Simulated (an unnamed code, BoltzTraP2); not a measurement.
**Cu3SeI (invented, antiperovskite type): deformation potentials from strained cells**

What does a small strain do to the gap and valleys of Cu3SeI (invented, antiperovskite type)? The cell was relaxed beforehand at this level; its volume lies 39.9 % under that of the starting entry.

Calculated with the unnamed code; DFT PBEsol, scalar-relativistic, plane waves, PAW.

**1. The starting structure**

It takes space group Pm-3m (No. 221, cubic). The conventional cell has a = 4.642 Å, b = 4.642 Å, c = 4.642 Å, α = 90.00°, β = 90.00°, γ = 90.00°. Nearest to I lie 12 Cu at 3.28 Å. Nearest to Se lie 6 Cu at 2.32 Å. Cu has 2 Se at 2.32 Å and 8 Cu at 3.28 Å and 4 I at 3.28 Å nearest. Farther neighbours and most contacts between anions are not listed.

**2. Tighter thresholds**

The runs that follow take small differences, which need a base closer to rest than an ordinary relaxation gives.

Contents of input.yaml:

```yaml
crystal:
  lattice:
    - [4.6424695251, 0.0, 0.0]
    - [0.0, 4.6424695251, 0.0]
    - [0.0, 0.0, 4.6424695251]
  atoms:
    - { symbol: I, position: [0.0, 0.0, 0.0] }
    - { symbol: Se, position: [0.5, 0.5, 0.5] }
    - { symbol: Cu, position: [0.5, 0.5, 0.0] }
    - { symbol: Cu, position: [0.5, 0.0, 0.5] }
    - { symbol: Cu, position: [0.0, 0.5, 0.5] }
kpoints:
  mp_grid: { grid: [8, 8, 8] }
hamiltonian:
  xc: pbesol
scf:
  occupations: { method: fixed }
output:
  forces: true
  stress: true
  eigenvalues: true
relax:
  adjacent_minimum: "off"
  f_tol: 0.001
  max_steps: 60
  cell: { stress_tol: 0.01 }
```

On the command line:

```sh
$ dft run input.yaml --threads 4 --pin off --max-ram 9216MiB --backend cpu --events-out ev --progress --plain --runs-dir out
```

Numbers of over 12 decimals in the logs are rounded to 6 here.

What it wrote:

```text
Engine: dft, x86_64-unknown-linux-gnu
Pseudopotentials: kind: paw
Pseudopotential: I, paw, valence charge 17, recommended cutoff 420 eV (normal), I.paw
Pseudopotential: Se, paw, valence charge 16, recommended cutoff 420 eV (normal), Se.paw
Pseudopotential: Cu, paw, valence charge 19, recommended cutoff 420 eV (normal), Cu.paw
Functional definition: PBEsol
  exchange = pbesol_x
[...]
F+E_penalty+E_count = -32621.58583607 eV   max|allowed force component| = 1.129e-29 eV/Å   (the final SCF, on the basis selected at the relaxed cell)
  cell:  # Å, volume = 100.0257 Å³
    - [4.641987, 0, 0]
    - [0, 4.641987, 0.0]
    - [0, 0.0, 4.641987]
  atoms:
    - { symbol: I, position: [0, 0, 0] }
    - { symbol: Se, position: [0.5, 0.5, 0.5] }
    - { symbol: Cu, position: [0.5, 0.5, 0] }
    - { symbol: Cu, position: [0.5, 0, 0.5] }
    - { symbol: Cu, position: [0, 0.5, 0.5] }
[key lines of the parts left out:]
SCF converged after 7 iterations
Free energy (F): -32621.585836 eV
Fermi energy:    10.640572 eV
P = ⅓ Tr σ = -0.0093 GPa (-0.093 kbar)
```

The job ended after 6.6 s (4 threads of Intel Xeon Platinum 8488C (Sapphire Rapids), shared host; peak memory 0.58 GiB).

Little changed from the start: no atom moved by 0.005 Å and no cell edge by 0.1 %.

Numbers from this step:

* free energy: -32621.5858 eV
* pressure: -0.009282 GPa
* energy per atom: -6524.3172 eV
* volume per atom: 20.01 Å³
* VBM k: 0, -0.5, -0.5
* CBM k: 0, -0.5, -0.5
* gap on the ground-state mesh: 0.4136 eV
* direct gap on the ground-state mesh: 0.4136 eV

**3. Curvature at the band edges**

The curvature is taken from levels at small steps around each extremum, in 13 directions and at two step lengths.

Contents of input.yaml:

```yaml
crystal:
  lattice:
    - [4.6419871192, 0.0, 0.0]
    - [0.0, 4.6419871192, 0.0]
    - [0.0, 0.0, 4.6419871192]
  atoms:
    - { symbol: I, position: [0.0, 0.0, 0.0] }
    - { symbol: Se, position: [0.5, 0.5, 0.5] }
    - { symbol: Cu, position: [0.5, 0.5, 0.0] }
    - { symbol: Cu, position: [0.5, 0.0, 0.5] }
    - { symbol: Cu, position: [0.0, 0.5, 0.5] }
kpoints:
  mp_grid: { grid: [8, 8, 8] }
hamiltonian:
  xc: pbesol
scf:
  occupations: { method: gaussian, width: 0.01 }
  n_extra_bands: 11
output:
  eigenvalues: true
  eigenstates:
    kpoints:
      - [0.0, -0.5, -0.5]
      - [0.005910362, -0.5, -0.5]
      - [0.0, -0.494089638, -0.5]
      - [0.0, -0.5, -0.494089638]
      - [0.004179257, -0.495820743, -0.5]
      - [0.004179257, -0.504179257, -0.5]
      - [0.004179257, -0.5, -0.495820743]
      - [0.004179257, -0.5, -0.504179257]
      [... 204 more points cut here ...]
checkpoint:
  read: start.run
  write: ck
  compress: false
  write_wavefunctions: false
  write_every: 100000
```

What it wrote:

```text
Warning: checkpoint.read: basis.xc_grid differs: saved 2, current 1 (points along each axis for each point of the dense box; where the key is left out runs that use forces, runs that use the stress, dielectric runs by a finite field, finite-displacement phonons, runs of phonons.displacement_patterns under a GGA or a meta-GGA, phonons by method: dfpt, dielectric runs by the response, runs on support functions, runs on [...]
[...]
--- Band table (eV; the first three rows and the last of 35) ---
  k-point 0: bands = [... 41 lower, 8.9487, 8.9487, 8.9487, 9.0799, 11.6158, 11.6158, 11.6348, 17.5034, ... 7 higher]
  k-point 1: bands = [... 41 lower, 9.0633, 9.0907, 9.0907, 9.1799, 11.6666, 11.9388, 12.1097, 16.5957, ... 7 higher]
  k-point 2: bands = [... 41 lower, 9.0295, 9.3654, 9.3654, 9.4020, 11.8175, 12.7803, 13.2956, 15.4060, ... 7 higher]
  k-point 34: bands = [... 41 lower, 8.9942, 9.6748, 9.6748, 9.6748, 15.6031, 15.6031, 15.6031, 16.4536, ... 7 higher]
[key lines of the parts left out:]
SCF converged after 3 iterations
Free energy (F): -32621.585841 eV
Fermi energy:    10.847436 eV
```

The job ended after 7.9 s (4 threads; peak memory 0.83 GiB; 30 s of CPU time).

This step gave:

- gap: 0.4136 eV
- least direct gap at the extrema: 0.4136 eV

Principal masses from central differences at 0.008 and 0.03 1/Å; none where several bands meet, where no mass tensor could be fitted or where the gap at the point is too small for a parabola. Band extrema:

```tsv
band	point	k1	k2	k3	valleys in the zone	degeneracy	E - E_VBM (eV)	direct gap there (eV)	m1 (m_e)	m2 (m_e)	m3 (m_e)	DOS mass of one valley (m_e)	conductivity mass (m_e)	non-parabolicity (1/eV)
conduction	M	0	-0.5	-0.5	3	1	0.4136	0.4136	0.14	0.251	0.251	0.207	0.198	-
conduction	Γ	0	0	0	1	2	0.9753	2.536	-	-	-	-	-	-
valence	M	0	-0.5	-0.5	3	2	0	0.4136	-	-	-	-	-	-
valence	Γ-R 0.59	0.296	0.2945	0.2945	8	1	-0.1372	2.788	0.228	3.03	3.07	1.28	0.594	-
```

The refined gap is 0.414 eV, within a few meV of the value on the ground-state mesh. Spin–orbit coupling is left out, and with these heavy atoms it can move the edges and change the masses.

**4. Strained cell: uniform, +0.5 %**

Uniform scaling of the cell gives the volume potentials and the stiffness against it.

The cell differs from the one that the last finished run ended in (a 4.642 → 4.665 Å, b 4.642 → 4.665 Å, c 4.642 → 4.665 Å).

Contents of input.yaml:

```yaml
crystal:
  lattice:
    - [4.6651970548, 0.0, 0.0]
    - [0.0, 4.6651970548, 0.0]
    - [0.0, 0.0, 4.6651970548]
  atoms:
    - { symbol: I, position: [0.0, 0.0, 0.0] }
    - { symbol: Se, position: [0.5, 0.5, 0.5] }
    - { symbol: Cu, position: [0.5, 0.5, 0.0] }
    - { symbol: Cu, position: [0.5, 0.0, 0.5] }
    - { symbol: Cu, position: [0.0, 0.5, 0.5] }
kpoints:
  mp_grid: { grid: [6, 6, 6] }
hamiltonian:
  xc: pbesol
scf:
  occupations: { method: gaussian, width: 0.01 }
  n_extra_bands: 8
output:
  forces: true
  stress: true
  eigenvalues: true
  eigenstates:
    kpoints:
      - [0.0, 0.5, 0.5]
      - [0.5, 0.0, 0.5]
      - [0.5, 0.5, 0.0]
      - [0.0, 0.0, 0.0]
      - [0.0, 0.5, 0.5]
      - [0.5, 0.0, 0.5]
      - [0.5, 0.5, 0.0]
  write_potential: true
  volumetric_format: npy
```

What it wrote:

```text
[...]
Crystal: 5 atoms, lattice volume = 101.534 Å³
Basis set: ecut = 420 eV, 1935 PW (Γ), exchange–correlation on 64×64×64 points (8 copies of the dense FFT grid, shifted against one another)
Bands: 53, of which v1, the nominal top of the filled ones, is band 45 counted from 1 (44 counted from 0)
Symmetry: 48 space group operations
[...]
k-points: 20 of 216
[...]
k-point 0: bands = [... 41 lower, 8.7395, 8.7395, 8.7395, 8.8671, 11.3235, 11.3726, 11.3726, 17.2470, ... 4 higher]
  k-point 1: bands = [... 41 lower, 8.8384, 8.9652, 8.9652, 9.0512, 11.4616, 11.9077, 12.1488, 15.9342, ... 4 higher]
  k-point 2: bands = [... 41 lower, 8.8832, 9.2279, 9.2630, 9.2630, 11.7124, 13.1020, 13.9983, 14.5291, ... 4 higher]
  k-point 19: bands = [... 41 lower, 8.7837, 9.4495, 9.4495, 9.4495, 15.3148, 15.3148, 15.3148, 16.1342, ... 4 higher]
[key lines of the parts left out:]
SCF converged after 8 iterations
Free energy (F): -32621.581062 eV
Fermi energy:    10.595453 eV
P = ⅓ Tr σ = -0.9802 GPa (-9.802 kbar)
```

Elapsed: 1.8 s, on 4 threads; peak memory 0.53 GiB.

From the run's Fermi level; bands 1 to 45 are filled. Levels at the listed points:

```tsv
k1	k2	k3	band 43 (eV)	band 44 (eV)	band 45 (eV)	band 46 (eV)	band 47 (eV)	band 48 (eV)
0	0.5	0.5	-0.8229	-0.2096	-0.2096	0.2094	1.076	3.493
0.5	0	0.5	-0.8229	-0.2096	-0.2096	0.2094	1.076	3.493
0.5	0.5	0	-0.8229	-0.2096	-0.2096	0.2094	1.076	3.493
0	0	0	-1.856	-1.856	-1.728	0.728	0.7772	0.7772
0	0.5	0.5	-0.8229	-0.2096	-0.2096	0.2094	1.076	3.493
0.5	0	0.5	-0.8229	-0.2096	-0.2096	0.2094	1.076	3.493
0.5	0.5	0	-0.8229	-0.2096	-0.2096	0.2094	1.076	3.493
```

The pressure is -0.98 GPa.

The run ends at a pressure of -0.98 GPa.

**5. Strained cell: uniform, -0.5 %**

The opposite sign, so that central differences cancel the even orders.

The cell differs from the one that the last finished run ended in (a 4.665 → 4.619 Å, b 4.665 → 4.619 Å, c 4.665 → 4.619 Å).

input.yaml: that of step 4 with these lines changed.

```diff
@@ -2,5 +2,5 @@
   lattice:
-    - [4.6651970548, 0.0, 0.0]
-    - [0.0, 4.6651970548, 0.0]
-    - [0.0, 0.0, 4.6651970548]
+    - [4.6187771836, 0.0, 0.0]
+    - [0.0, 4.6187771836, 0.0]
+    - [0.0, 0.0, 4.6187771836]
   atoms:
```

What it wrote:

```text
[...]
Crystal: 5 atoms, lattice volume = 98.533 Å³
Basis set: ecut = 420 eV, 1935 PW (Γ), exchange–correlation on 64×64×64 points (8 copies of the dense FFT grid, shifted against one another)
Bands: 53, of which v1, the nominal top of the filled ones, is band 45 counted from 1 (44 counted from 0)
Symmetry: 48 space group operations
[...]
k-points: 20 of 216
[...]
k-point 0: bands = [... 41 lower, 9.1619, 9.1619, 9.1619, 9.2972, 11.8639, 11.8639, 11.9536, 17.7646, ... 4 higher]
  k-point 1: bands = [... 41 lower, 9.2668, 9.4174, 9.4174, 9.5122, 11.9555, 12.4473, 12.7556, 16.4338, ... 4 higher]
  k-point 2: bands = [... 41 lower, 9.3157, 9.6986, 9.7252, 9.7252, 12.2168, 13.7282, 14.5927, 14.9935, ... 4 higher]
  k-point 19: bands = [... 41 lower, 9.2089, 9.9045, 9.9045, 9.9045, 15.8979, 15.8979, 15.8979, 16.7788, ... 4 higher]
[key lines of the parts left out:]
SCF converged after 8 iterations
Free energy (F): -32621.580999 eV
Fermi energy:    11.104652 eV
P = ⅓ Tr σ = 1.0470 GPa (10.470 kbar)
```

Wall time 1.8 s (4 threads); peak memory 0.53 GiB; 6.2 s of CPU time.

From the run's Fermi level; bands 1 to 45 are filled. Levels at the listed points:

```tsv
k1	k2	k3	band 43 (eV)	band 44 (eV)	band 45 (eV)	band 46 (eV)	band 47 (eV)	band 48 (eV)
0	0.5	0.5	-0.8431	-0.204	-0.204	0.2038	0.998	3.44
0.5	0	0.5	-0.8431	-0.204	-0.204	0.2038	0.998	3.44
0.5	0.5	0	-0.8431	-0.204	-0.204	0.2038	0.998	3.44
0	0	0	-1.943	-1.943	-1.807	0.7592	0.7592	0.8489
0	0.5	0.5	-0.8431	-0.204	-0.204	0.2038	0.998	3.44
0.5	0	0.5	-0.8431	-0.204	-0.204	0.2038	0.998	3.44
0.5	0.5	0	-0.8431	-0.204	-0.204	0.2038	0.998	3.44
```

The pressure is 1.05 GPa.

The run ends at a pressure of 1.05 GPa.

**6. Strained cell: along z, +0.5 %**

A stretch along z lowers the symmetry: it can split degenerate edges and shift valleys on the z axis against those on x and y.

The cell differs from the one that the last finished run ended in (a 4.619 → 4.642 Å, b 4.619 → 4.642 Å, c 4.619 → 4.665 Å).

input.yaml: that of step 5 with these lines changed.

```diff
@@ -2,5 +2,5 @@
   lattice:
-    - [4.6187771836, 0.0, 0.0]
-    - [0.0, 4.6187771836, 0.0]
-    - [0.0, 0.0, 4.6187771836]
+    - [4.6419871192, 0.0, 0.0]
+    - [0.0, 4.6419871192, 0.0]
+    - [0.0, 0.0, 4.6651970548]
   atoms:
```

What it wrote:

```text
[...]
Crystal: 5 atoms, lattice volume = 100.526 Å³
Basis set: ecut = 420 eV, 1935 PW (Γ), exchange–correlation on 64×64×64 points (8 copies of the dense FFT grid, shifted against one another)
Bands: 53, of which v1, the nominal top of the filled ones, is band 45 counted from 1 (44 counted from 0)
Symmetry: 16 space group operations
[...]
k-points: 40 of 216
[...]
k-point 0: bands = [... 41 lower, 8.8716, 8.8823, 8.8823, 9.0087, 11.5113, 11.5339, 11.5542, 17.4040, ... 4 higher]
  k-point 1: bands = [... 41 lower, 8.9789, 9.1075, 9.1075, 9.1984, 11.6431, 12.0724, 12.3271, 16.0932, ... 4 higher]
  k-point 2: bands = [... 41 lower, 9.0292, 9.3811, 9.4043, 9.4043, 11.8940, 13.2979, 14.1536, 14.6891, ... 4 higher]
  k-point 39: bands = [... 41 lower, 8.9277, 9.5980, 9.6000, 9.6000, 15.4653, 15.5269, 15.5269, 16.2888, ... 4 higher]
[key lines of the parts left out:]
SCF converged after 9 iterations
Free energy (F): -32621.584888 eV
Fermi energy:    10.757898 eV
P = ⅓ Tr σ = -0.3368 GPa (-3.368 kbar)
```

Wall time 3 s (4 threads); peak memory 0.58 GiB.

From the run's Fermi level; bands 1 to 45 are filled. Levels at the listed points:

```tsv
k1	k2	k3	band 43 (eV)	band 44 (eV)	band 45 (eV)	band 46 (eV)	band 47 (eV)	band 48 (eV)
0	0.5	0.5	-0.8197	-0.2065	-0.1871	0.2258	1.068	3.493
0.5	0	0.5	-0.8197	-0.2065	-0.1871	0.2258	1.068	3.493
0.5	0.5	0	-0.8338	-0.2147	-0.2147	0.187	1.03	3.456
0	0	0	-1.876	-1.876	-1.749	0.7534	0.776	0.7963
0	0.5	0.5	-0.8197	-0.2065	-0.1871	0.2258	1.068	3.493
0.5	0	0.5	-0.8197	-0.2065	-0.1871	0.2258	1.068	3.493
0.5	0.5	0	-0.8338	-0.2147	-0.2147	0.187	1.03	3.456
```

At this level the gap is 0.37 eV on the k-mesh of the self-consistent run, which can miss the band edges.

**7. Strained cell: along z, -0.5 %**

The opposite sign, so that central differences cancel the even orders.

The cell differs from the one that the last finished run ended in (c 4.665 → 4.619 Å).

input.yaml: that of step 6 with these lines changed.

```diff
@@ -4,3 +4,3 @@
     - [0.0, 4.6419871192, 0.0]
-    - [0.0, 0.0, 4.6651970548]
+    - [0.0, 0.0, 4.6187771836]
   atoms:
```

What it wrote:

```text
[...]
Crystal: 5 atoms, lattice volume = 99.526 Å³
Basis set: ecut = 420 eV, 1935 PW (Γ), exchange–correlation on 64×64×64 points (8 copies of the dense FFT grid, shifted against one another)
Bands: 53, of which v1, the nominal top of the filled ones, is band 45 counted from 1 (44 counted from 0)
Symmetry: 16 space group operations
[...]
k-points: 40 of 216
[...]
k-point 0: bands = [... 41 lower, 9.0161, 9.0161, 9.0264, 9.1521, 11.6780, 11.7156, 11.7433, 17.5834, ... 4 higher]
  k-point 1: bands = [... 41 lower, 9.1230, 9.2710, 9.2710, 9.3609, 11.7696, 12.2844, 12.5662, 16.2712, ... 4 higher]
  k-point 2: bands = [... 41 lower, 9.1663, 9.5411, 9.5800, 9.5800, 12.0310, 13.5282, 14.4318, 14.8297, ... 4 higher]
  k-point 39: bands = [... 41 lower, 9.0674, 9.7503, 9.7503, 9.7524, 15.6799, 15.6799, 15.7422, 16.5323, ... 4 higher]
[key lines of the parts left out:]
SCF converged after 9 iterations
Free energy (F): -32621.584911 eV
Fermi energy:    10.932052 eV
P = ⅓ Tr σ = 0.3383 GPa (3.383 kbar)
```

Wall time 3 s (4 threads); peak memory 0.58 GiB; 11 s of CPU time.

From the run's Fermi level; bands 1 to 45 are filled. Levels at the listed points:

```tsv
k1	k2	k3	band 43 (eV)	band 44 (eV)	band 45 (eV)	band 46 (eV)	band 47 (eV)	band 48 (eV)
0	0.5	0.5	-0.8402	-0.2212	-0.2017	0.1932	1.012	3.445
0.5	0	0.5	-0.8402	-0.2212	-0.2017	0.1932	1.012	3.445
0.5	0.5	0	-0.8263	-0.1932	-0.1932	0.2332	1.051	3.484
0	0	0	-1.916	-1.906	-1.78	0.7459	0.7836	0.8112
0	0.5	0.5	-0.8402	-0.2212	-0.2017	0.1932	1.012	3.445
0.5	0	0.5	-0.8402	-0.2212	-0.2017	0.1932	1.012	3.445
0.5	0.5	0	-0.8263	-0.1932	-0.1932	0.2332	1.051	3.484
```

The run ends at a pressure of 0.34 GPa.

**8. Strained cell: shear along [111], +0.5 %**

A shear along [111] gives the trigonal potential and C44.

The cell differs from the one that the last finished run ended in (c 4.619 → 4.642 Å, α 90.0 → 89.4°, β 90.0 → 89.4°, γ 90.0 → 89.4°).

input.yaml: that of step 7 with these lines changed.

```diff
@@ -2,5 +2,5 @@
   lattice:
-    - [4.6419871192, 0.0, 0.0]
-    - [0.0, 4.6419871192, 0.0]
-    - [0.0, 0.0, 4.6187771836]
+    - [4.6419871192, 0.0232099356, 0.0232099356]
+    - [0.0232099356, 4.6419871192, 0.0232099356]
+    - [0.0232099356, 0.0232099356, 4.6419871192]
   atoms:
```

What it wrote:

```text
[...]
Crystal: 5 atoms, lattice volume = 100.018 Å³
Basis set: ecut = 420 eV, 1947 PW (Γ), exchange–correlation on 64×64×64 points (8 copies of the dense FFT grid, shifted against one another)
Bands: 53, of which v1, the nominal top of the filled ones, is band 45 counted from 1 (44 counted from 0)
Symmetry: 12 space group operations
[...]
k-points: 32 of 216
[...]
k-point 0: bands = [... 41 lower, 8.9487, 8.9487, 8.9509, 9.0814, 11.6178, 11.6178, 11.6354, 17.4494, ... 4 higher]
  k-point 1: bands = [... 41 lower, 9.0520, 9.1806, 9.1958, 9.2836, 11.7084, 12.1793, 12.4467, 16.1757, ... 4 higher]
  k-point 2: bands = [... 41 lower, 9.1009, 9.4550, 9.4890, 9.5026, 11.9653, 13.4128, 14.2924, 14.7610, ... 4 higher]
  k-point 31: bands = [... 41 lower, 9.0051, 9.6389, 9.6945, 9.6945, 15.4941, 15.6591, 15.6591, 16.3935, ... 4 higher]
[key lines of the parts left out:]
SCF converged after 8 iterations
Free energy (F): -32621.585591 eV
Fermi energy:    10.849083 eV
P = ⅓ Tr σ = -0.0025 GPa (-0.025 kbar)
```

It took 2.5 s on 4 threads; peak memory 0.56 GiB.

(Continued in part 2 of 2.)

[Launcher and loader lines and one remark on files are left out of these logs.]

[Logs are printed without paths, hosts, clocks, repeated set-up lines and the standing remarks that a program may print on its own settings, such as how far it seeks lower states.]

[Hosts, paths, dates, database ids (printed as entryN), source tags and the programs' standing remarks are cut or masked in the printed files.]
